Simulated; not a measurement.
# Simulated STM of Pt(331), part 2 of 4

What would an STM show on Pt(331) at several biases?

Plane-wave DFT, r2SCAN, built-in PAW (the session's first sound run).

So far, work function, upper face (eV): step 2 (relaxing the slab) 5.37.

## (3) Images and spectra

This step: plane-wave DFT, r2SCAN, built-in PAW; Tersoff-Hamann images.

In the Tersoff-Hamann model the current follows the density of the states between the Fermi level and the bias, at the tip's place. That density is a faint tail, so the mesh is dense, empty bands are added and converged tightly, and narrow windows give the spectrum.

input.yaml

```yaml
crystal:
  lattice:
    - [2.77185858, 0.0, 0.0]
    - [-1.38592929, 6.04112572, 0.0]
    - [0.0, 0.0, 25.9930967677]
  atoms:
    - { symbol: Pt, position: [0.05263158, 0.10526316, 0.327009901] }
    - { symbol: Pt, position: [0.736842105, 0.47368421, 0.3616079208] }
    - { symbol: Pt, position: [0.42105263, 0.84210526, 0.3962059406] }
    - { symbol: Pt, position: [0.1048027492, 0.2091509867, 0.4327463446] }
    - { symbol: Pt, position: [0.7918187912, 0.5841126763, 0.4672230469] }
    - { symbol: Pt, position: [0.4780651663, 0.9565880887, 0.5022502173] }
    - { symbol: Pt, position: [0.1588608588, 0.3174070655, 0.5378859132] }
    - { symbol: Pt, position: [0.8470784971, 0.6946304065, 0.5689854681] }
    - { symbol: Pt, position: [0.5332845149, 0.0674355497, 0.6123349787] }
    - { symbol: Pt, position: [0.209192599, 0.4187182311, 0.643553333] }
    - { symbol: Pt, position: [0.887557602, 0.7751404332, 0.6700322383] }
kpoints:
  mp_grid: { grid: [22, 10, 1] }
hamiltonian:
  xc: r2scan
scf:
  occupations: { method: fermi_dirac, width: 0.05 }
  convergence: { dr2_threshold: 1.0e-09 }
  n_extra_bands: 23
efield:
  axis: 3
  dipole_correction: true
  ramp_position: 0.97
  ramp_width: 0.06
output:
  band_densities:
    - { e_range: [-0.3, 0] }
    - { e_range: [-1.0, 0] }
    - { e_range: [-2.0, 0] }
    - { e_range: [0, 0.3] }
    - { e_range: [0, 1.0] }
    - { e_range: [0, 2.0] }
    - { e_range: [-2.0, -1.8] }
    - { e_range: [-1.8, -1.6] }
    - { e_range: [-1.6, -1.4] }
    - { e_range: [-1.4, -1.2] }
    - { e_range: [-1.2, -1.0] }
    - { e_range: [-1.0, -0.8] }
    - { e_range: [-0.8, -0.6] }
    - { e_range: [-0.6, -0.4] }
    - { e_range: [-0.4, -0.2] }
    - { e_range: [-0.2, 0.0] }
    - { e_range: [0.0, 0.2] }
    - { e_range: [0.2, 0.4] }
    - { e_range: [0.4, 0.6] }
    - { e_range: [0.6, 0.8] }
    - { e_range: [0.8, 1.0] }
    - { e_range: [1.0, 1.2] }
    - { e_range: [1.2, 1.4] }
    - { e_range: [1.4, 1.6] }
    - { e_range: [1.6, 1.8] }
    - { e_range: [1.8, 2.0] }
  band_residual_tolerance: 0.0001
  dos: { projected: true, e_range: [-5, 4] }
  write_potential: true
  write_density: true
  volumetric_format: npy
```

Command:

```sh
> dft run input.yaml --threads 4 --pin off --max-ram 12288MiB --backend cpu --events-out ev --progress --plain --runs-dir out
```

Numbers of over 12 decimals in the logs are rounded to 6 here.

Log:

```text
[...]
Crystal: 11 atoms, lattice volume = 435.258 Å³
Basis set: ecut = 500 eV, 10993 PW (Γ), exchange–correlation on 96×192×768 points (64 copies of the dense FFT grid, shifted against one another)
Bands: 122, of which v1, the nominal top of the filled ones, is band 99 counted from 1 (98 counted from 0)
Symmetry: 1 space group operations
[...]
k-points: 112 of 220 (time reversal used)
[...]
SCF iter   1: F=—  HF=-137900.624287 eV  |F-HF|=—  |Δ(HF+E_count)|=         —  Δρ=1.36e-2  dr2=4.34e0  dr2_τ=1.82e-1  ethr=1.77e-3  p=-0.013 e·Å  D=-5.38e-3 V/Å  ΔV_dip=0.14 eV  dr2_dipole=9.08e-1  V_vac-E_F(+/−)=5.55/5.41 eV  ⟨swp⟩=8.2  Hψ=60249  notcnv=0  defer=620
[...]
SCF iter  20: F=-137900.603136 eV  HF=-137900.603136 eV  |F-HF|=3.20e-10  |Δ(HF+E_count)|=  2.04e-10  Δρ=9.03e-8  dr2=9.97e-11  dr2_τ=4.75e-12  ethr=1.00e-12  p=0.005 e·Å  D=1.92e-3 V/Å  ΔV_dip=-0.05 eV  dr2_dipole=1.87e-12  V_vac-E_F(+/−)=5.37/5.42 eV  ⟨swp⟩=8.6  Hψ=37889  notcnv=0
SCF 1 converged in 20 iterations: F = -137900.603136 eV  dr2 = 9.97e-11
[...]
SCF converged after 20 iterations
[...]
Free energy (F): -137900.603136 eV
[...]
Internal energy: -137900.436232 eV  (E = F + TS)
E sigma→0 (E₀):  -137900.519684 eV
Entropy (-TS):   -0.166904 eV (-15.173 meV/atom)
Fermi energy:    5.422855 eV
Dipole field:    D = 0.001918 V/Å  (p = 0.004614 e·Å, saw-weighted, corrected)
Work function:   Φ+ = 5.3665 eV   Φ− = 5.4163 eV
[...]
--- Band table (eV; the first three rows and the last of 112) ---
  k-point 0: bands = [... 95 lower, 4.8464, 4.9974, 5.2268, 5.2767, 5.3677, 5.4878, 5.5122, 5.5232, ... 19 higher]
  k-point 1: bands = [... 95 lower, 4.7992, 4.9754, 5.2188, 5.2774, 5.3653, 5.4076, 5.4757, 5.5180, ... 19 higher]
  k-point 2: bands = [... 95 lower, 4.7600, 4.8988, 4.9019, 5.1862, 5.3084, 5.3603, 5.4678, 5.5609, ... 19 higher]
  k-point 111: bands = [... 95 lower, 5.6761, 5.7045, 5.8124, 5.8738, 6.5593, 7.4887, 7.5844, 7.8438, ... 19 higher]
--- Band densities, each state counted as filled ---
  window                                       electrons  max residual (eV)  cut levels
  e_range: [-0.3, 0]                            5.609091             1.8e-6           0
  e_range: [-1, 0]                             17.454545             1.8e-6           0
  e_range: [-2, 0]                             33.672727             2.6e-6           0
  e_range: [0, 0.3]                             5.027273             1.0e-5           0
  e_range: [0, 1]                               8.690909             5.0e-5           0
  e_range: [0, 2]                              11.900000             5.0e-5           0
  e_range: [-2, -1.8]                           3.372727             2.6e-6           0
  e_range: [-1.8, -1.6]                         2.890909             2.6e-6           0
  e_range: [-1.6, -1.4]                         3.418182             2.4e-6           0
  e_range: [-1.4, -1.2]                         3.172727             2.2e-6           0
  e_range: [-1.2, -1]                           3.363636             2.2e-6           0
  e_range: [-1, -0.8]                           3.200000             1.8e-6           0
  e_range: [-0.8, -0.6]                         3.481818             1.7e-6           0
  e_range: [-0.6, -0.4]                         3.409091             1.6e-6           0
  e_range: [-0.4, -0.2]                         3.227273             1.8e-6           0
  e_range: [-0.2, 0]                            4.136364             1.7e-6           0
  e_range: [0, 0.2]                             3.818182             1.0e-5           0
  e_range: [0.2, 0.4]                           2.354545             8.6e-6           0
  e_range: [0.4, 0.6]                           1.181818             5.0e-5           0
  e_range: [0.6, 0.8]                           0.736364             4.1e-5           0
  e_range: [0.8, 1]                             0.600000             4.3e-5           0
  e_range: [1, 1.2]                             0.490909             4.9e-5           0
  e_range: [1.2, 1.4]                           0.718182             5.0e-5           0
  e_range: [1.4, 1.6]                           0.754545             4.8e-5           0
  e_range: [1.6, 1.8]                           0.554545             5.0e-5           0
  e_range: [1.8, 2]                             0.690909             4.7e-5           0
```

It took 13 min on 4 threads of Arm Neoverse V1, shared host; peak memory 7.6 GiB; 53 min of CPU time.

Numbers from this step:

| Quantity | Value |
| --- | --- |
| energy at zero smearing | -137900.5197 eV |
| work function, upper face | 5.366 eV |
| work function, lower face | 5.416 eV |
| dipole along the normal | 0.004614 e·Å |
| decay constant at -0.3 V | 1.303 Å⁻¹ |
| decay constant at -1 V | 1.336 Å⁻¹ |
| decay constant at -2 V | 1.374 Å⁻¹ |
| decay constant at +0.3 V | 1.237 Å⁻¹ |
| decay constant at +1 V | 1.210 Å⁻¹ |
| decay constant at +2 V | 1.108 Å⁻¹ |
| step between the vacuum levels | -0.04986 eV |

Tip height over the top atom over a1 and a2. Constant current at the density 2.062e-05 e/Å^3, sample bias +0.3 V.

Ten even steps from '_' (3.04 Å) to '@' (3.76 Å):
```
####################********####################
%%%%%%%%%%%%%%%%##############%%%%%%%%%%%%%%%%%%
@@@@@@@@@@%%%%%%%%%%%%%%%%%%%%%%%%@@@@@@@@@@@@@@
@@@@@@@@@@@@@@@@%%%%%%%%%%@@@@@@@@@@@@@@@@@@@@@@
@@@@@@@@@@@@@@@@@@@@@@@@@@@@@@@@@@@@@@@@@@@@@@@@
@@@@@@@@@@@@@@@@@@@@@@@@@@@@@@@@@@@@@@@@@@@@@@@@
@@@@@@@@@@@@%%%%%%%%%%%%@@@@@@@@@@@@@@@@@@@@@@@@
@@%%%%%%%%%%%%%%%%%%%%%%%%%%%%%%@@@@@@@@@@@@@@@@
%%%%%%%%################%%%%%%%%%%%%%%%%%%%%%%%%
##########**********############################
**********++++++++******************************
++++++==============++++++++++++++++++++++++++++
--------------------------====================--
::::::::::::::::::::::::::::::::::::::::::::::::
................................................
........................__________________......
________________________________________________
________________________________________________
________________________________________________
......................______________............
::::::::::::::::::::::::........::::::::::::::::
========--------------------------------------==
++++++++++++++========================++++++++++
******************++++++++++++++****************
```
Columns: a1 from 0 to 0.958; rows upwards: a2 from 0 to 0.958.

Tip height over the top atom over a1 and a2. Constant current at the density 1.329e-05 e/Å^3, sample bias -0.3 V.

Values in Å, 12 rows by 16 columns, each cell a mean:
```
3.64 3.64 3.63 3.62 3.61 3.60 3.59 3.58 3.59 3.59 3.60 3.61 3.62 3.63 3.64 3.64
3.74 3.74 3.73 3.72 3.71 3.70 3.69 3.69 3.70 3.71 3.72 3.73 3.74 3.74 3.75 3.75
3.78 3.77 3.76 3.75 3.74 3.73 3.73 3.73 3.74 3.75 3.76 3.77 3.78 3.78 3.78 3.78
3.74 3.73 3.72 3.71 3.70 3.70 3.70 3.70 3.71 3.72 3.73 3.74 3.75 3.75 3.75 3.74
3.62 3.61 3.60 3.59 3.59 3.59 3.59 3.60 3.61 3.62 3.63 3.63 3.64 3.64 3.64 3.63
3.44 3.43 3.42 3.42 3.41 3.42 3.42 3.43 3.44 3.44 3.45 3.46 3.46 3.46 3.45 3.45
3.22 3.22 3.22 3.22 3.22 3.22 3.22 3.22 3.22 3.22 3.22 3.22 3.22 3.22 3.22 3.22
3.05 3.06 3.06 3.06 3.06 3.05 3.04 3.03 3.02 3.01 3.01 3.01 3.01 3.02 3.03 3.04
2.96 2.97 2.97 2.97 2.96 2.95 2.93 2.92 2.90 2.89 2.89 2.89 2.91 2.92 2.94 2.95
3.00 3.01 3.01 3.00 2.99 2.98 2.97 2.96 2.95 2.94 2.94 2.95 2.96 2.97 2.99 2.99
3.22 3.22 3.21 3.21 3.20 3.19 3.17 3.17 3.16 3.16 3.16 3.17 3.18 3.19 3.20 3.21
3.46 3.46 3.45 3.44 3.43 3.42 3.41 3.40 3.40 3.40 3.41 3.42 3.43 3.44 3.45 3.46
```
Columns: a1 from 0 to 0.958; rows upwards: a2 from 0 to 0.958.

Tip height over the top atom over a1 and a2. Constant current at the density 3.195e-05 e/Å^3, sample bias -1 V.

Ten even steps from '_' (3.00 Å) to '@' (3.75 Å):
```
################################################
%%%%%%%%%%%%%%%%%%%%%%%%%%%%%%%%%%%%%%%%%%%%%%%%
@@@@@@@@@@%%%%%%%%%%%%%%%%%%%%%%%%@@@@@@@@@@@@@@
@@@@@@@@@@@@@@@@@@@@@@@@@@@@@@@@@@@@@@@@@@@@@@@@
@@@@@@@@@@@@@@@@@@@@@@@@@@@@@@@@@@@@@@@@@@@@@@@@
@@@@@@@@@@@@@@@@@@@@@@@@@@@@@@@@@@@@@@@@@@@@@@@@
@@@@@@@@@@@@@@@@@@@@@@@@@@@@@@@@@@@@@@@@@@@@@@@@
@@@@@@%%%%%%%%%%%%%%%%%%%%%%@@@@@@@@@@@@@@@@@@@@
%%%%%%%%%%%%%%%%%%%%%%%%%%%%%%%%%%%%%%%%%%%%%%%%
######################################%%########
**********************************########******
++++++++++++++++++++++++++++++++++++++++++++++++
================================================
------------------------------------------------
::::::::::::::::::::::::::::::::::::::::::::::::
................................................
..................____________________________..
________________________________________________
____....________________________________________
....................__________________..........
::::::::::::::::::::::::........::::::::::::::::
==========----------------------------------====
++++++++++++++++++================++++++++++++++
************************************************
```
Columns: a1 from 0 to 0.958; rows upwards: a2 from 0 to 0.958.

Tip height over the top atom over a1 and a2. Constant current at the density 5.088e-05 e/Å^3, sample bias -2 V.

Ten even steps from '0' (3.02 Å) to '9' (3.73 Å):
```
777777777766667777777777
888888888777778888888888
999988888888888888999999
999999999999999999999999
999999999999999999999999
999999999999999999999999
999999999999999999999999
999999999999999999999999
888888888888888888888888
887777777777788888888888
777766666677777777777777
666666566666666666666666
555555555555555555555555
344444444333333333333333
223333332222222222222222
222222222111111111111111
111111111110000000000111
000000000000000000000000
000000000000000000000000
111111100000000000000011
222222211111111111111222
333333333333222333333333
555544444444444444444455
666666665555555556666666
```
Columns: a1 from 0 to 0.958; rows upwards: a2 from 0 to 0.958.

Density over a1 and a2. Constant height 3.5 Å over the top atom, sample bias -1 V.

Ten even steps from '_' (0.99 × 1e-5 e/Å³) to '@' (6.54 × 1e-5 e/Å³):
```
++++++++++++++====================++++++++++++++
##**************++++++++++++++**************####
%%%%%%############********############%%%%%%%%%%
@@@@%%%%%%%%%%##############%%%%%%%%%%@@@@@@@@@@
@@@@@@@@%%%%%%%%%%%%%%%%%%%%%%%%@@@@@@@@@@@@@@@@
@@@@@@@@%%%%%%%%%%%%%%%%%%%%%%@@@@@@@@@@@@@@@@@@
@@%%%%%%%%%%############%%%%%%%%%%@@@@@@@@@@@@@@
%%##########**********##########%%%%%%%%%%%%%%%%
**********++++++++++++************############**
++++++++==============++++++++++++++++++++++++++
====--------------------========================
::::::::::::::::::::::::::----------------------
::::................::::::::::::::::::::::::::::
................................................
________________________________________________
________________________________________________
________________________________________________
________________________________________________
________________________________________________
________________________________________________
..........____________________________________..
................................................
::::::::::::::::::::::::::::::::::::::::::::::::
========----------------------------------======
```
Columns: a1 from 0 to 0.958; rows upwards: a2 from 0 to 0.958.

Table of local density of states 4 A over the top atom by energy, zero at the Fermi level; values in e/(Å³ eV):

```
energy (eV)  mean over the cell  over Pt (atom 11)
      -1.90              2.5e-6             4.1e-6
      -1.70              2.6e-6             4.2e-6
      -1.50              5.4e-6             8.4e-6
      -1.30              5.2e-6             8.5e-6
      -1.10              6.5e-6             1.2e-5
      -0.90              7.0e-6             1.2e-5
      -0.70              6.0e-6             1.1e-5
      -0.50              7.7e-6             1.4e-5
      -0.30              6.9e-6             1.3e-5
      -0.10              1.4e-5             2.9e-5
       0.10              2.0e-5             3.7e-5
       0.30              1.8e-5             3.1e-5
       0.50              1.4e-5             2.3e-5
       0.70              1.6e-5             2.7e-5
       0.90              1.2e-5             2.0e-5
       1.10              1.4e-5             2.3e-5
       1.30              2.4e-5             4.2e-5
       1.50              5.4e-5             9.0e-5
       1.70              6.0e-5             1.0e-4
       1.90              4.2e-5             6.4e-5
```

States from -0.3 to 0 eV. Table of planar mean of the window's density by height over the top atom:

```
height over the top atom (Å)  planar mean of the window's density (e/Å³)
                        1.50                                     0.00218
                        1.75                                     0.00118
                        2.00                                      6.3e-4
                        2.25                                      3.3e-4
                        2.50                                      1.8e-4
                        2.75                                      9.3e-5
                        3.00                                      4.9e-5
                        3.25                                      2.5e-5
                        3.50                                      1.3e-5
                        3.75                                      6.9e-6
                        4.00                                      3.6e-6
                        4.25                                      1.9e-6
                        4.50                                      9.8e-7
                        4.75                                      5.1e-7
                        5.00                                      2.7e-7
                        5.25                                      1.4e-7
                        5.50                                      7.3e-8
                        5.75                                      3.8e-8
                        6.00                                      2.0e-8
                        6.25                                      1.1e-8
                        6.50                                      5.6e-9
                        6.75                                      2.9e-9
                        7.00                                      1.5e-9
```

Projected DOS per atom over height of the atomic layer and energy from the Fermi level. Layers: Pt Pt Pt Pt Pt Pt Pt Pt Pt Pt Pt from below.

Ten even steps from '_' (0.13 states/eV) to '@' (2.41 states/eV), each cell a mean:
```
______________________
______________________
______________________
______________________
______________________
______________________
______________________
______________________
........::....::::::::
##****##**##****++++**
%%****++++**++==******
@@##++++======++++%%##
%%%%==--==--======####
%%**==========++==**##
@@**====++==++++==++**
**++++====----==++**##
%%##++++++====++++++##
@@%%##****++**==******
++******##%%##******##
==++##++********++++++
++**##++++********++++
::============++**==++
```
Columns: height of the atomic layer (Å) from 8.5 to 17.4 (not evenly spaced); rows upwards: energy from the Fermi level (eV) from -4.97 to 3.92.

Band density in the cb plane at fractional x = 0.105, with atoms of Pt within 0.2 Å of it.

Ten steps, logarithmic in the rise over the least value, from '0' (0.00 Å⁻³) to '9' (0.25 Å⁻³), each cell a mean:
```
01345654223321113455311123321344421100000000
01123332245542113555312222213566542100000000
00111111356653112444235543125777643100000000
00000111356763122222247764225787643100000000
00000111234542344311357765214677642100000000
00001122222222566421246764202345432100000000
00001234432112566531134543123323221000000000
00001234553112455421122321356643210000000000
00001234543111234323554213678865310000000000
00011123432122222246887524788886420000000000
00112112221356531258999733689886421000000000
01233321113688874269999741478765310000000000
12356765314899996268998631245443210000000000
12468898625899995236776411112221100000000000
13579999724788974113343212211111000000000000
13579999732467752121111123331111100000000000
12468887511223322343210123332122211000000000
```
Columns run along c (16.0 Å, from fractional 0.25 to 0.86 of the cell), rows up along b (6.2 Å). Atoms in or near the plane, at fractional coordinates: Pt at (0.33, 0.11), Pt at (0.43, 0.21), Pt at (0.54, 0.32).

[end of part 2 of 4]

[Logs are printed without paths, hosts, clocks, repeated set-up lines and the standing remarks that a program may print on its own settings, such as how far it seeks lower states.]

[Hosts, paths, dates, database ids (printed as entryN), source tags and the programs' standing remarks are cut or masked in the printed files.]
